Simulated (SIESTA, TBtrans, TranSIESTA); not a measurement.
# Green-function transport: Cu chain with one bond drawn out by 0.3 Å, first of a series, part 5 of 5

How does the conductance change along a series of junctions, the first being Cu chain with one bond drawn out by 0.3 Å? The current runs along the third cell vector; the first and last atoms are layers of the leads.

SIESTA 5.4.2, TranSIESTA 5.4.2 and TBtrans 5.4.2; PBEsol, numerical atomic orbitals (DZP), PseudoDojo norm-conserving files converted to PSML; Green functions with half-infinite leads (the session's first sound run).

So far, conductance (G₀): step 4 (transmission at zero bias, case stretch 0.3 Å) 1.72; step 11 (another cell, case stretch 1.2 Å) 0.713; step 14 (another cell, case stretch 1.8 Å) 0.278; step 17 (another cell, case stretch 2.5 Å) 0.0937; step 20 (another cell, case stretch 3.2 Å) 0.00928.

In doubt: a PseudoDojo file used here is known to give poor structures and forces (steps 22, 23), which bears on pressures, cells, forces and phonons.

### Step 22. The open system under bias, case stretch 3.2 Å, bias 0.5 V

This step: PBEsol, numerical atomic orbitals (DZP), PseudoDojo norm-conserving files converted to PSML; open system by non-equilibrium Green functions (TranSIESTA 5.4.2).

At this level the bias starts from its own zero-bias density: 0.5 V.

Contents of DEV.fdf:

```
SystemLabel DEV
NumberOfAtoms 12
NumberOfSpecies 1
%block ChemicalSpeciesLabel
  1 29 Cu
%endblock ChemicalSpeciesLabel
LatticeConstant 1.0 Ang
%block LatticeVectors
  9.000000 0.000000 0.000000
  0.000000 9.000000 0.000000
  0.000000 0.000000 30.800000
%endblock LatticeVectors
AtomicCoordinatesFormat Ang
%block AtomicCoordinatesAndAtomicSpecies
  4.500000 4.500000 1.150000 1
  4.500000 4.500000 3.450000 1
  4.500000 4.500000 5.750000 1
  4.500000 4.500000 8.050000 1
  4.500000 4.500000 10.350000 1
  4.500000 4.500000 12.650000 1
  4.500000 4.500000 18.150000 1
  4.500000 4.500000 20.450000 1
  4.500000 4.500000 22.750000 1
  4.500000 4.500000 25.050000 1
  4.500000 4.500000 27.350000 1
  4.500000 4.500000 29.650000 1
%endblock AtomicCoordinatesAndAtomicSpecies
XC.Functional GGA
XC.Authors PBEsol
PAO.BasisSize DZP
PAO.EnergyShift 0.01 Ry
PAO.SplitNorm 0.15
Mesh.Cutoff 300 Ry
ElectronicTemperature 300 K
Spin non-polarized
MaxSCFIterations 120
SCF.MustConverge true
SCF.DM.Tolerance 0.002
SCF.H.Tolerance 0.03 eV
TS.SCF.DM.Tolerance 0.0001
TS.SCF.H.Tolerance 3.675e-04 Ry
SCF.Mixer.Method Pulay
SCF.Mixer.Weight 0.1
SCF.Mixer.History 4
WriteMullikenPop 1
%block kgrid.MonkhorstPack
  1 0 0 0.0
  0 1 0 0.0
  0 0 5 0.0
%endblock kgrid.MonkhorstPack
%block TS.Elecs
  Left
  Right
%endblock TS.Elecs
%block TS.Elec.Left
  HS ELEC.TSHS
  DM-init bulk
  chemical-potential Left
  semi-inf-direction -A3
  electrode-position 1
  bulk true
  Eta 0.0001 eV
  Out-of-core true
  tbt.Out-of-core false
%endblock TS.Elec.Left
%block TS.Elec.Right
  HS ELEC.TSHS
  DM-init bulk
  chemical-potential Right
  semi-inf-direction +A3
  electrode-position end -1
  bulk true
  Eta 0.0001 eV
  Out-of-core true
  tbt.Out-of-core false
%endblock TS.Elec.Right
%block TS.ChemPots
  Left
  Right
%endblock TS.ChemPots
%block TS.ChemPot.Left
  mu V/2
  contour.eq
    begin
      C-Left
      T-Left
    end
%endblock TS.ChemPot.Left
%block TS.Contour.C-Left
  part circle
  from -130.0 eV + V/2 to -10 kT + V/2
  points 40
  method g-legendre
%endblock TS.Contour.C-Left
%block TS.Contour.T-Left
  part tail
  from prev to inf
  points 10
  method g-fermi
%endblock TS.Contour.T-Left
%block TS.ChemPot.Right
  mu -V/2
  contour.eq
    begin
      C-Right
      T-Right
    end
%endblock TS.ChemPot.Right
%block TS.Contour.C-Right
  part circle
  from -130.0 eV - V/2 to -10 kT - V/2
  points 40
  method g-legendre
%endblock TS.Contour.C-Right
%block TS.Contour.T-Right
  part tail
  from prev to inf
  points 10
  method g-fermi
%endblock TS.Contour.T-Right
TS.Elecs.Neglect.Principal true
TS.Contours.Eq.Pole 2.5 eV
%block TS.Contours.nEq
  neq
%endblock TS.Contours.nEq
%block TS.Contour.nEq.neq
  part line
  from -|V|/2 - 5 kT to |V|/2 + 5 kT
  delta 0.02 eV
  method mid-rule
%endblock TS.Contour.nEq.neq
SaveElectrostaticPotential true
DM.UseSaveDM true
SolutionMethod transiesta
TS.Voltage 0.5 eV
TS.SCF.dQ.Converge false
TS.Contours.nEq.Eta 0.005 eV
```

The run is started by

```sh
OMP_NUM_THREADS=1 mpirun -n 4 siesta DEV.fdf > s5.scf0.5.out
```

The program printed:

```text
[...]
initatomlists: Number of atoms, orbitals, and projectors:     12   228   216
siesta: k-grid: Number of k-points = 3
ts: Voltage                                         =    0.5000 Volts
Attempting to read DM, EDM from TSDE file... Succeeded...
InitMesh: MESH = 96 x 96 x 324 = 2985984
[...]
iscf     Eharris(eV)        E_KS(eV)     FreeEng(eV)     dDmax    Ef(eV) dHmax(eV)
[...]
ts-scf:   69   -73533.343631   -73533.344248   -73533.344248  0.000232 -4.185748  0.003235
ts-q:    75.551    75.546     0.435    75.546     0.429 -0.395E-01
[...]
ts-q:    75.550    75.546     0.435    75.546     0.429 -0.400E-01
ts-scf:   72   -73533.344936   -73533.344651   -73533.344651  0.000054 -4.185748  0.001445
[...]
SCF Convergence by DM+H criterion
max |DM_out - DM_in|         :     0.0000540120
max |H_out - H_in|      (eV) :     0.0014447362
     Q(TS) - Q(dev)          :    -0.0400171450
SCF cycle converged after 72 iterations
Total charge                  [Q]  :    227.95998
Excess charge                [dQ]  : -4.00171E-02
siesta:         Total =  -61806.522871
siesta:         Fermi =      -4.185748
dhscf: Vacuum level (max, mean) =    0.342118   -0.106786 eV
Job completed
```

It took 41 s on 4 MPI ranks of Arm Neoverse V2, shared host; peak memory 0.99 GiB.

The open region is not held to a fixed charge; it ends 0.04 electron under neutrality, which can shift levels.

### Step 23. Transmission and current under bias, case stretch 3.2 Å, bias 0.5 V

This step: PBEsol, numerical atomic orbitals (DZP), PseudoDojo norm-conserving files converted to PSML; open system by non-equilibrium Green functions (TBtrans 5.4.2).

Contents of TBT.fdf:

```
TS.Voltage 0.5 eV
%block TBT.k
  1 0 0 0.0
  0 1 0 0.0
  0 0 1 0.0
%endblock TBT.k
%block TBT.Contour.line
  from -2.0125 eV to 2.0125 eV
  delta 0.025 eV
  method mid-rule
%endblock TBT.Contour.line
TBT.T.Bulk true
TBT.DOS.Gf true
TBT.T.Eig 3
TBT.Elecs.Eta 0.0001 eV
TBT.DOS.A true
TBT.Current.Orb true
%include DEV.fdf
```

The run is started by

```sh
OMP_NUM_THREADS=1 mpirun -n 4 tbtrans TBT.fdf > s5.tbt0.5.out
```

The program printed:

```text
[set-up: chosen lines alone; mixer, timer, moment and ruler lines and repeats of a warning are left out throughout]
                           *  WELCOME TO TBtrans  *
reinit: Reading from file TBT.fdf
reinit: System Label: DEV
tbt: Number of transport k-points = 1
tbt: Electronic temperature (reference)             =  300.0000 K
tbt: Voltage                                        =    0.5000 Volts
tbt:           >> Electrodes <<
tbt: >> Left
tbt:   Chemical shift                               =    0.250000 eV
tbt:   Electronic temperature                       =  300.000000 K
[...]
tbt:   Chemical shift                               =   -0.250000 eV
tbt:   Electronic temperature                       =  300.000000 K
tbt:   Electrode self-energy imaginary Eta          =  0.1000E-03 eV
ts:              >> TBtrans contour <<
 Left principal cell is perfect!
 Right principal cell is perfect!
Region (4): [A]-device
  [ 5 -- 8 ]
  [ 1 -- 4 ]
  [ 5 -- 6 ]
  [ 9 -- 12 ]
  [ 7 -- 8 ]
Region (4): [TRI] device region
tbt: [memory] sum of electrode and sparse: 779.703 kB
tbt: Estimated file size of DEV.TBT.nc: 2.007 MB
[...]
Currents (ensure entire Fermi function window):
Left -> Right, V [V] / I [A]: 0.500000     V / 0.176114E-06 A
Left -> Right, V [V] / P [W]: 0.500000     V / -.427729E-07 W
```

The job ended after 2.4 s (4 MPI ranks; peak memory 0.22 GiB).

The current is 0.352 μA for both spins, so I/V is 0.00909 G0. TBtrans prints one spin, half of that. By hand: Landauer's sum over the window from -0.25 to 0.25 eV: T at five even points is 0.00812, 0.00880, 0.00922, 0.00953, 0.00952, Simpson's rule gives a mean of 0.00912, and I ≈ 77.48 µS × 0.00912 × 0.5 V = 0.353 μA, with sharp Fermi edges.

### Step 24. Trend over the series

This step: conductance over a series of junctions (SIESTA post-processed).

The members are gathered to read the trend.

The conductance by stretch:

| stretch (Å) | conductance (G0 = 2e²/h, a cell) |
| --- | --- |
| 0.30 | 1.72 |
| 0.70 | 1.43 |
| 1.20 | 0.713 |
| 1.80 | 0.278 |
| 2.50 | 0.0937 |
| 3.20 | 0.00928 |

Table of thermopower by stretch:

| stretch (Å) | thermopower (μV/K) |
| --- | --- |
| 0.30 | 69.8 |
| 0.70 | 61.5 |
| 1.20 | 29.2 |
| 1.80 | 6.29 |
| 2.50 | 0.246 |
| 3.20 | 0.301 |

### Step 25. Outcome

| Property | Result |
| --- | --- |
| conductance, stretch 0.3 Å | 1.72 G₀ |
| conductance, stretch 3.2 Å | 0.00928 G₀ |

The conductance goes from 1.72 to 0.00928 G0 as the stretch goes from 0.3 to 3.2 Å, falling at every step. In the case stretch 0.3 Å the junction passes 95 % of what the lead's channels allow (their thermal mean is 1.80), close to ballistic. A band edge or a sharp feature lies within a few thermal energies of the Fermi level, so the conductance differs from T(E_F), and it and the thermopower move with small shifts of the levels. The geometry stands as built, unrelaxed. The gap nears the reach of the confined orbitals, which cut the vacuum tails short, so tunnelling comes out too weak there. A band edge of the lead lies within 0.04 eV of the Fermi level in the cases stretch 0.3 Å, stretch 0.7 Å, stretch 1.2 Å, stretch 1.8 Å and stretch 2.5 Å, so small shifts move those values. In the first case T(E) lies between 0.97 and 2.9 within 0.08 eV of the Fermi level, so small shifts of the levels move the conductance much. The leads are evenly spaced chains of single atoms, an idealisation: real ones can dimerise or buckle, and some carry moments. Of the session's 36 records, 14 are not shown: repeated electrode runs and relaxations, cycles of the same form as earlier ones, some side tests of settings, or summaries that rest on unsound runs.

[Logs are printed without paths, hosts, clocks, repeated set-up lines and the standing remarks that a program may print on its own settings, such as how far it seeks lower states.]

[Hosts, paths, dates, database ids (printed as entryN), source tags and the programs' standing remarks are cut or masked in the printed files.]

[The hand estimate by Mott's formula is printed only where it lies within 25 % of the full integral.]
